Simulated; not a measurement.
## YCl3 monolayer in a perpendicular field

Aim: how the YCl3 monolayer screens a field along its normal, and what the field does to its bands. A positive field points along +c.

Method: plane-wave DFT, PBE-D3(BJ), built-in PAW.

## 1. The structure

The cell holds 8 atoms: 6 Cl and 2 Y. Cell: a = 7.168 Å, b = 7.168 Å, c = 37.568 Å, α = 90.0°, β = 90.0°, γ = 120.0°. Vacuum lies along c.

## 2. Relaxing the slab

The starting cell is a guess, so the in-plane lattice and the atoms are relaxed first, with the slab cut off from its images along the normal.

input.yaml

```yaml
crystal:
  lattice:
    - [7.1675, 0.0, 0.0]
    - [-3.58375, 6.2072370816, 0.0]
    - [0.0, 0.0, 37.5683800007]
  atoms:
    - { symbol: Cl, position: [0.64, 0.0, 0.4565009191] }
    - { symbol: Cl, position: [0.0, 0.64, 0.4565009191] }
    - { symbol: Cl, position: [0.36, 0.36, 0.4565009191] }
    - { symbol: "Y", position: [0.3333333333, 0.6666666667, 0.5] }
    - { symbol: "Y", position: [0.6666666667, 0.3333333333, 0.5] }
    - { symbol: Cl, position: [0.36, 0.0, 0.5434990809] }
    - { symbol: Cl, position: [0.0, 0.36, 0.5434990809] }
    - { symbol: Cl, position: [0.64, 0.64, 0.5434990809] }
  periodic: [true, true, false]
kpoints:
  mp_grid: { grid: [6, 6, 1] }
hamiltonian:
  xc: pbe
  dispersion: d3bj
scf:
  occupations: { method: fermi_dirac, width: 0.05 }
  convergence: { dr2_threshold: 1.0e-09 }
relax:
  f_tol: 0.004
  max_steps: 90
  cell: {}
output:
  write_potential: true
  write_density: true
  volumetric_format: npy
```

Started as:

```
$ dft run input.yaml --threads 2 --pin off --max-ram 3072MiB --backend cpu --events-out ev --progress --plain --runs-dir out
```

Numbers of over 12 decimals in the logs are rounded to 6 here.

What it wrote:

```text
Warning: relax.cell: scf.convergence.dr2_threshold = 1e-9 eV is looser than the 4.5441659678e-10 eV advised for a relaxation that steers and ends on the stress (1e-10 eV for each atom of the cell: 8, times the square of relax.cell.stress_2d_tol = 0.05 N/m over 13.3 Å (the atoms' height at the walk's start and 5 Å past either face), 3.768e-2 GPa, over a crystal's default 0.05). What an SCF threshold leaves in a stress goes as its square root, and in the free energy as the threshold itself, and one threshold admits the most on a small cell: [figures from the program's tests cut] Set scf.convergence.dr2_threshold to 4.5441659678e-10 eV or tighter. [rest of the remark cut]
Engine: dft, x86_64-unknown-linux-gnu
Pseudopotentials: kind: paw
Pseudopotential: Cl, paw, valence charge 7, recommended cutoff 420 eV (normal), Cl.paw
Pseudopotential: Y, paw, valence charge 11, recommended cutoff 420 eV (normal), Y.paw
Functional definition: PBE
  parameter kappa = 0.804
  parameter beta = 0.066725
  exchange = pbe_x(kappa = kappa, mu = beta*pi^2/3)
  correlation = pbe_c(beta = beta)
Crystal: 8 atoms, lattice volume = 1671.431 Å³
Basis set: ecut = 420 eV, 32519 PW (Γ), exchange–correlation on 96×96×512 points (8 copies of the dense FFT grid, shifted against one another)
Bands: 40, of which v1, the nominal top of the filled ones, is band 32 counted from 1 (31 counted from 0)
Symmetry: 12 space group operations
Space group: P-31m (ITA 162), of the structure as read, at distance tolerance 1.2e-4 Å
k-points: 7 of 36
Non-local potential: Cl, projectors of the file, l = 0: 2, l = 1: 2, l = 2: 2
Non-local potential: Y, projectors of the file, l = 0: 3, l = 1: 2, l = 2: 2, l = 3: 1
PAW form: soft (Blöchl's): semilocal exchange-correlation on the pseudo side does not see the compensation charge
PAW one-centre angular grid: Cl, 110 points (default); XC on 64 Gauss nodes
PAW one-centre angular grid: Y, 590 points (default); XC on 64 Gauss nodes
Initial density: superposition of atomic densities (neutral atoms: chi_scale 0, normalization atom), corrected by the library's trained network
Initial wavefunctions: pseudopotential atomic-orbital guess
Functional: x = pbe(κ = 0.804, μ = 0.219515), c = pbe(β = 0.066725)
SCF iter   1: F=—  HF=-14192.784510 eV  |F-HF|=—  |Δ(HF+E_count)|=         —  Δρ=4.03e-4  dr2=7.53e-3  ethr=1.77e-3  ⟨swp⟩=8.9  Hψ=1433  notcnv=0
preconditioner: auto → Resta (q_TF=auto, 1.584 Å⁻¹)  ε∞=1.5  [insulator: Δε(μ)=4.356 eV  Ē_g=8.872 eV  σ=0.050 eV  W_gap=1.00  n_scr=108 (ndim 8)  ℏωp=6.3 eV  f_vac=0.814  D(μ)=0.00/eV (n_scr^D=0)  ε∞_Penn≈1.5  vacuum switching on, ρ_ref=5.7e-3 e/Å³]
SCF iter   2: F=—  HF=-14192.786317 eV  |F-HF|=—  |Δ(HF+E_count)|=   1.81e-3  Δρ=2.17e-4  dr2=1.36e-3  ethr=1.18e-5  ⟨swp⟩=3.3  Hψ=695  notcnv=0  defer=12
SCF iter   3: F=—  HF=-14192.786707 eV  |F-HF|=—  |Δ(HF+E_count)|=   3.90e-4  Δρ=1.01e-4  dr2=1.90e-4  ethr=2.13e-6  ⟨swp⟩=2.0  Hψ=392  notcnv=0  defer=12
SCF iter   4: F=—  HF=-14192.787630 eV  |F-HF|=—  |Δ(HF+E_count)|=   9.23e-4  Δρ=2.30e-5  dr2=1.12e-5  ethr=2.97e-7  ⟨swp⟩=3.6  Hψ=635  notcnv=0  defer=12
SCF iter   5: F=—  HF=-14192.787667 eV  |F-HF|=—  |Δ(HF+E_count)|=   3.77e-5  Δρ=6.50e-6  dr2=5.97e-7  ethr=1.75e-8  ⟨swp⟩=2.9  Hψ=521  notcnv=0  defer=12
SCF iter   6: F=—  HF=-14192.787706 eV  |F-HF|=—  |Δ(HF+E_count)|=   3.87e-5  Δρ=1.81e-6  dr2=6.34e-8  ethr=9.32e-10  ⟨swp⟩=2.1  Hψ=504  notcnv=0  defer=12
SCF iter   7: F=—  HF=-14192.787706 eV  |F-HF|=—  |Δ(HF+E_count)|=   8.53e-8  Δρ=3.16e-7  dr2=1.54e-9  ethr=9.91e-11  ⟨swp⟩=2.9  Hψ=530  notcnv=0  defer=12
SCF iter   8: F=-14192.787706 eV  HF=-14192.787706 eV  |F-HF|=1.10e-9  |Δ(HF+E_count)|=   2.25e-8  Δρ=5.14e-8  dr2=4.50e-11  ethr=1.56e-12  ⟨swp⟩=9.1  Hψ=1903  notcnv=0
SCF 1 converged in 8 iterations: F = -14192.787706 eV  dr2 = 4.50e-11
  greatest PAW one-centre occupation: 0.993 electrons in one spin orbital (limit 2), on the Y atom at site 4 (counted from 0), in its partial waves of l = 0
relax step   1: F+E_penalty+E_count = -14192.78770614 eV  Δ(F+E_penalty+E_count) = +0.000e0 eV  max|allowed force component| = 1.136e0 eV/Å  Δτ_max = 0.0000 Å  P = -3.485 N/m  Ω = 1671.431 Å³  fix = [c, alpha, beta]  reactions: c +0.000 N/m  (8 SCF iters, accepted)
Crystal: 8 atoms, lattice volume = 1644.749 Å³
Basis set: ecut = 420 eV, 32063 PW (Γ), exchange–correlation on 96×96×512 points (8 copies of the dense FFT grid, shifted against one another)
Initial density: handed on by an earlier stage of this run
Initial wavefunctions: those handed on with the density
iter 1 solved again at ethr=1.33e-3 eV; its pass at ethr=3.10e-3 eV (dr2=8.52e-1 eV) is discarded
SCF iter   1: F=—  HF=-14194.031026 eV  |F-HF|=—  |Δ(HF+E_count)|=         —  Δρ=4.04e-3  dr2=9.22e-1  ethr=1.33e-3  ⟨swp⟩=1.6  Hψ=1618  notcnv=0
preconditioner: auto → Resta (q_TF=auto, 1.588 Å⁻¹)  ε∞=1.5  [insulator: Δε(μ)=4.662 eV  Ē_g=9.277 eV  σ=0.050 eV  W_gap=1.00  n_scr=108 (ndim 8)  ℏωp=6.3 eV  f_vac=0.823  D(μ)=0.00/eV (n_scr^D=0)  ε∞_Penn≈1.5  vacuum switching on, ρ_ref=6.2e-3 e/Å³]
SCF iter   2: F=—  HF=-14193.791705 eV  |F-HF|=—  |Δ(HF+E_count)|=   2.39e-1  Δρ=1.82e-3  dr2=7.57e-2  ethr=1.33e-3  ⟨swp⟩=4.1  Hψ=796  notcnv=0  defer=6
SCF iter   3: F=—  HF=-14193.773202 eV  |F-HF|=—  |Δ(HF+E_count)|=   1.85e-2  Δρ=6.94e-4  dr2=5.35e-3  ethr=1.18e-4  ⟨swp⟩=2.0  Hψ=456  notcnv=0  defer=8
SCF iter   4: F=—  HF=-14193.772469 eV  |F-HF|=—  |Δ(HF+E_count)|=   7.33e-4  Δρ=1.52e-4  dr2=3.84e-4  ethr=8.36e-6  ⟨swp⟩=3.0  Hψ=659  notcnv=0  defer=8
SCF iter   5: F=—  HF=-14193.772475 eV  |F-HF|=—  |Δ(HF+E_count)|=   6.34e-6  Δρ=3.62e-5  dr2=1.32e-5  ethr=6.00e-7  ⟨swp⟩=2.7  Hψ=501  notcnv=0  defer=8
SCF iter   6: F=—  HF=-14193.772499 eV  |F-HF|=—  |Δ(HF+E_count)|=   2.34e-5  Δρ=9.16e-6  dr2=1.30e-6  ethr=2.06e-8  ⟨swp⟩=3.3  Hψ=597  notcnv=0  defer=8
SCF iter   7: F=—  HF=-14193.772533 eV  |F-HF|=—  |Δ(HF+E_count)|=   3.37e-5  Δρ=1.45e-6  dr2=2.73e-8  ethr=2.04e-9  ⟨swp⟩=2.4  Hψ=514  notcnv=0  defer=8
SCF iter   8: F=—  HF=-14193.772533 eV  |F-HF|=—  |Δ(HF+E_count)|=   2.33e-8  Δρ=3.99e-7  dr2=1.70e-9  ethr=4.26e-11  ⟨swp⟩=3.3  Hψ=595  notcnv=0  defer=8
SCF iter   9: F=-14193.772533 eV  HF=-14193.772533 eV  |F-HF|=6.18e-11  |Δ(HF+E_count)|=   2.01e-9  Δρ=6.94e-8  dr2=1.29e-10  ethr=1.56e-12  ⟨swp⟩=9.4  Hψ=1920  notcnv=0
SCF 2 converged in 9 iterations: F = -14193.772533 eV  dr2 = 1.29e-10
[...]
SCF iter   2: F=—  HF=-14193.833543 eV  |F-HF|=—  |Δ(HF+E_count)|=   4.45e-3  Δρ=2.36e-4  dr2=1.83e-3  ethr=2.41e-5  ⟨swp⟩=2.3  Hψ=464  notcnv=0
SCF iter   3: F=—  HF=-14193.833191 eV  |F-HF|=—  |Δ(HF+E_count)|=   3.53e-4  Δρ=9.67e-5  dr2=2.32e-4  ethr=2.86e-6  ⟨swp⟩=3.0  Hψ=566  notcnv=0
SCF iter   4: F=—  HF=-14193.833206 eV  |F-HF|=—  |Δ(HF+E_count)|=   1.59e-5  Δρ=3.36e-5  dr2=2.79e-5  ethr=3.63e-7  ⟨swp⟩=2.7  Hψ=500  notcnv=0
SCF iter   5: F=—  HF=-14193.833211 eV  |F-HF|=—  |Δ(HF+E_count)|=   4.52e-6  Δρ=7.80e-6  dr2=9.83e-7  ethr=4.35e-8  ⟨swp⟩=2.4  Hψ=477  notcnv=0
SCF iter   6: F=—  HF=-14193.833261 eV  |F-HF|=—  |Δ(HF+E_count)|=   5.04e-5  Δρ=1.42e-6  dr2=2.79e-8  ethr=1.54e-9  ⟨swp⟩=2.9  Hψ=626  notcnv=0
SCF iter   7: F=—  HF=-14193.833261 eV  |F-HF|=—  |Δ(HF+E_count)|=   2.67e-8  Δρ=3.18e-7  dr2=1.01e-9  ethr=4.36e-11  ⟨swp⟩=2.9  Hψ=554  notcnv=0
SCF iter   8: F=-14193.833261 eV  HF=-14193.833261 eV  |F-HF|=2.89e-10  |Δ(HF+E_count)|=   2.16e-9  Δρ=8.00e-8  dr2=1.01e-10  ethr=1.56e-12  ⟨swp⟩=9.7  Hψ=1941  notcnv=0
SCF 3 converged in 8 iterations: F = -14193.833261 eV  dr2 = 1.01e-10
relax step   3: F+E_penalty+E_count = -14193.83326139 eV  Δ(F+E_penalty+E_count) = -6.073e-2 eV  max|allowed force component| = 6.218e-2 eV/Å  Δτ_max = 0.0088 Å  P = -0.383 N/m  Ω = 1597.512 Å³  energy of the carried Pulay correction = +1.285e-4 eV  fix = [c, alpha, beta]  reactions: c -0.000 N/m  (8 SCF iters, accepted)
[...]
relax step   4: F+E_penalty+E_count = -14193.86068304 eV  Δ(F+E_penalty+E_count) = -2.742e-2 eV  max|allowed force component| = 3.943e-2 eV/Å  Δτ_max = 0.0353 Å  P = +0.029 N/m  Ω = 1544.680 Å³  energy of the carried Pulay correction = +2.240e-4 eV  fix = [c, alpha, beta]  reactions: c +0.000 N/m  (8 SCF iters, accepted)
[...]
relax step   5: F+E_penalty+E_count = -14193.86434837 eV  Δ(F+E_penalty+E_count) = -3.665e-3 eV  max|allowed force component| = 1.844e-2 eV/Å  Δτ_max = 0.0259 Å  P = +0.029 N/m  Ω = 1534.008 Å³  energy of the carried Pulay correction = +2.437e-4 eV  fix = [c, alpha, beta]  reactions: c +0.000 N/m  (7 SCF iters, accepted)
[...]
relax step   6: F+E_penalty+E_count = -14193.86540340 eV  Δ(F+E_penalty+E_count) = -1.055e-3 eV  max|allowed force component| = 9.025e-4 eV/Å  Δτ_max = 0.0212 Å  P = -0.013 N/m  Ω = 1531.471 Å³  energy of the carried Pulay correction = +2.484e-4 eV  fix = [c, alpha, beta]  reactions: c -0.000 N/m  (7 SCF iters, accepted)
Initial wavefunctions: pseudopotential atomic-orbital guess (no wavefunctions were taken with the density)
iter 1 solved again at ethr=5.03e-8 eV; its pass at ethr=3.10e-3 eV (dr2=3.22e-5 eV) is discarded
SCF iter   1: F=—  HF=-14193.865143 eV  |F-HF|=—  |Δ(HF+E_count)|=         —  Δρ=9.64e-6  dr2=1.48e-7  ethr=5.03e-8  ⟨swp⟩=7.4  Hψ=2988  notcnv=0
preconditioner: auto → Resta (q_TF=auto, 1.607 Å⁻¹)  ε∞=1.4  [insulator: Δε(μ)=5.016 eV  Ē_g=9.832 eV  σ=0.050 eV  W_gap=1.00  n_scr=108 (ndim 8)  ℏωp=6.6 eV  f_vac=0.820  D(μ)=0.00/eV (n_scr^D=0)  ε∞_Penn≈1.4  vacuum switching on, ρ_ref=7.0e-3 e/Å³]
SCF iter   2: F=—  HF=-14193.865168 eV  |F-HF|=—  |Δ(HF+E_count)|=   2.46e-5  Δρ=4.84e-6  dr2=4.00e-8  ethr=2.31e-10  ⟨swp⟩=3.0  Hψ=603  notcnv=0
SCF iter   3: F=—  HF=-14193.865168 eV  |F-HF|=—  |Δ(HF+E_count)|=   1.11e-7  Δρ=1.09e-6  dr2=2.79e-8  ethr=6.25e-11  ⟨swp⟩=2.1  Hψ=508  notcnv=0
SCF iter   4: F=-14193.865168 eV  HF=-14193.865168 eV  |F-HF|=1.03e-9  |Δ(HF+E_count)|=   4.19e-9  Δρ=1.96e-7  dr2=3.85e-10  ethr=1.56e-12  ⟨swp⟩=15.6  Hψ=2471  notcnv=0
SCF 7 converged in 4 iterations: F = -14193.865168 eV  dr2 = 3.85e-10
relax step   7: F+E_penalty+E_count = -14193.86516790 eV  Δ(F+E_penalty+E_count) = +2.355e-4 eV  max|allowed force component| = 9.323e-4 eV/Å  Δτ_max = 0.0000 Å  P = -0.013 N/m  Ω = 1531.471 Å³  fix = [c, alpha, beta]  reactions: c -0.000 N/m  stress off target by 1.31e-2 N/m on what of the cell is left free  SCF on the basis re-selected at this cell (its energy is not comparable with the rows above)  (4 SCF iters)
basis re-selected at this cell: Δ(F+E_penalty+E_count) = +2.355e-4 eV, ΔP = +0.000 N/m vs the last step (what re-selecting the basis moved, of the pressure what is left beyond the Pulay correction that the steps carried, after the strain that the cell walked since its last selection, with what the two solves' SCF thresholds leave and, on support functions, any second-order correction that the steps lacked; it is no m [...]
WARN: The output density's exchange-correlation potential varies sharply where the density is thin. Do not read a vacuum level from v_tot or v_xc, or from such a field of the output density. On a cell that repeats whose density bears no net charge and no dipole along the vacuum's axis use v_es (v_loc + v_h of the components); under efield.dipole_correction with no amplitude use v_es + v_field, which holds any externa [...]
SCF converged after 4 iterations
Free energy (F): -14193.865168 eV
Harris-Foulkes:  -14193.865168 eV  (|F-HF|=1.03e-9)
Internal energy: -14193.865168 eV  (E = F + TS)
E sigma→0 (E₀):  -14193.865168 eV
Fermi energy:    -5.820748 eV
--- Per-component energies (eV) ---
  E_band       = -1122.250076
  E_kinetic    = 1575.125188
  E_local      = -74999.038302  (includes V_loc(G=0)·N_el)
  E_nonlocal   = 269.430154
  E_hartree    = 36625.588461
  E_xc         = -990.912097
  E_vxc        = -1131.896323  (∫ρ·V_xc dr)
  E_paw        = -9606.057877  (= ΣΔE_a)
  E_vpaw       = -87.049099  (= ΣTr[D̂ρ^β])
  E_aug_tail   = 0.000547  (compensation charges beyond the density's cutoff)
  E_ewald      = 32933.045958
  E_disp       = -1.047200  (pairwise vdW)
  E_smearing   = -0.000000  (= −TS)
  E_closure    = 0.000000  (closes the sum)
  Σ components = -14193.865168   (vs F -14193.865168, Δ=0.00e0)
--- Forces (eV/Å), atoms counted from 1 ---
  atom   1  Cl     0.00093227     0.00000000     0.00053083
  atom   2  Cl    -0.00046614     0.00080737     0.00053083
  atom   3  Cl    -0.00046614    -0.00080737     0.00053083
  atom   4  Y     -0.00000000    -0.00000000     0.00000000
  atom   5  Y      0.00000000     0.00000000    -0.00000000
  atom   6  Cl    -0.00093227    -0.00000000    -0.00053083
  atom   7  Cl     0.00046614    -0.00080737    -0.00053083
  atom   8  Cl     0.00046614     0.00080737    -0.00053083
  max |Σ_I F_I| component: 2.33e-18 eV/Å
--- 2D stress c σ (N/m, compression-positive) ---
       -0.013081       0.000000      -0.000000
        0.000000      -0.013081       0.000000
       -0.000000       0.000000      -0.000000
  P = ½ c Tr σ = -0.0131 N/m
--- Band table (eV; the first three rows and the last of 7) ---
  k-point 0: bands = [... 28 lower, -8.4296, -8.4296, -8.4166, -8.4166, -2.8645, -2.7714, -2.7714, -2.6826, ... 4 higher]
  k-point 1: bands = [... 28 lower, -8.5635, -8.4588, -8.4333, -8.3986, -3.0082, -2.9586, -2.8096, -2.5879, ... 4 higher]
  k-point 2: bands = [... 28 lower, -8.5943, -8.4924, -8.3873, -8.3677, -3.2333, -3.1026, -2.8668, -2.6107, ... 4 higher]
  k-point 6: bands = [... 28 lower, -8.6521, -8.4980, -8.4197, -8.4197, -3.3078, -3.3078, -2.9764, -2.4047, ... 4 higher]
--- Relaxed structure (6 steps of the walk, 6 accepted, 1 SCFs on fresh bases) ---
  F+E_penalty+E_count = -14193.86516790 eV   max|allowed force component| = 9.323e-4 eV/Å   (the final SCF, on the basis selected at the relaxed cell)
  cell:  # Å, volume = 1531.4707 Å³
    - [6.860848, 0.0, 0]
    - [-3.430424, 5.941669, 0]
    - [0, 0, 37.5683800007]
  atoms:
    - { symbol: Cl, position: [0.635908, 0, 0.460433] }
    - { symbol: Cl, position: [0, 0.635908, 0.460433] }
    - { symbol: Cl, position: [0.364092, 0.364092, 0.460433] }
    - { symbol: Y, position: [0.333333, 0.666667, 0.5] }
    - { symbol: Y, position: [0.666667, 0.333333, 0.5] }
    - { symbol: Cl, position: [0.364092, 0, 0.539567] }
    - { symbol: Cl, position: [2.7755575615628914e-17, 0.364092, 0.539567] }
    - { symbol: Cl, position: [0.635908, 0.635908, 0.539567] }
```

It took 62 s on 2 threads of Intel Xeon 6975P-C (Granite Rapids), shared host; peak memory 1.8 GiB; 2 min of CPU time.

Step by step:

```csv
step,energy less that of the first step (eV),largest force component (eV/Å),volume (Å³)
1,0.0000,1.1358,1671.43
2,-0.9848,0.0765,1644.75
3,-1.0456,0.0622,1597.51
4,-1.0730,0.0394,1544.68
5,-1.0766,0.0184,1534.01
6,-1.0777,0.0009,1531.47
7*,-1.0775,0.0009,1531.47
```

Relaxation steps marked * repeat the geometry before them on a plane-wave basis chosen anew for their cell, so energy and pressure can jump there.

Forces are held to the 12 operations that the run works with; a distortion that breaks them can't arise in this run.

```csv
cell as run,before,after,change
a (Å),7.168,6.861,-4.3 %
b (Å),7.168,6.861,-4.3 %
```

The atoms that moved most (Å, along periodic axes as changes of fractional coordinates times the final cell, across vacuum about the mean position):

```csv
atom,dx,dy,dz,length
Cl7,-0.014,0.024,-0.148,0.150
Cl6,0.028,0.000,-0.148,0.150
Cl8,-0.014,-0.024,-0.148,0.150
Cl3,0.014,0.024,0.148,0.150
Cl2,0.014,-0.024,0.148,0.150
Cl1,-0.028,0.000,0.148,0.150
```

This step gave:

* gap on the k-mesh: 5.016 eV

The lattice constant a goes from 7.168 to 6.861 Å.

[end of part 1 of 2]

[Logs are printed without paths, hosts, clocks, repeated set-up lines and the standing remarks that a program may print on its own settings, such as how far it seeks lower states.]

[Hosts, paths, dates, database ids (printed as entryN), source tags and the programs' standing remarks are cut or masked in the printed files.]

[Maps of the electrostatic potential energy from the program leave out the sawtooth potential of an applied field or a dipole correction, so their vacuum need not be flat; planar profiles and work functions include it.]
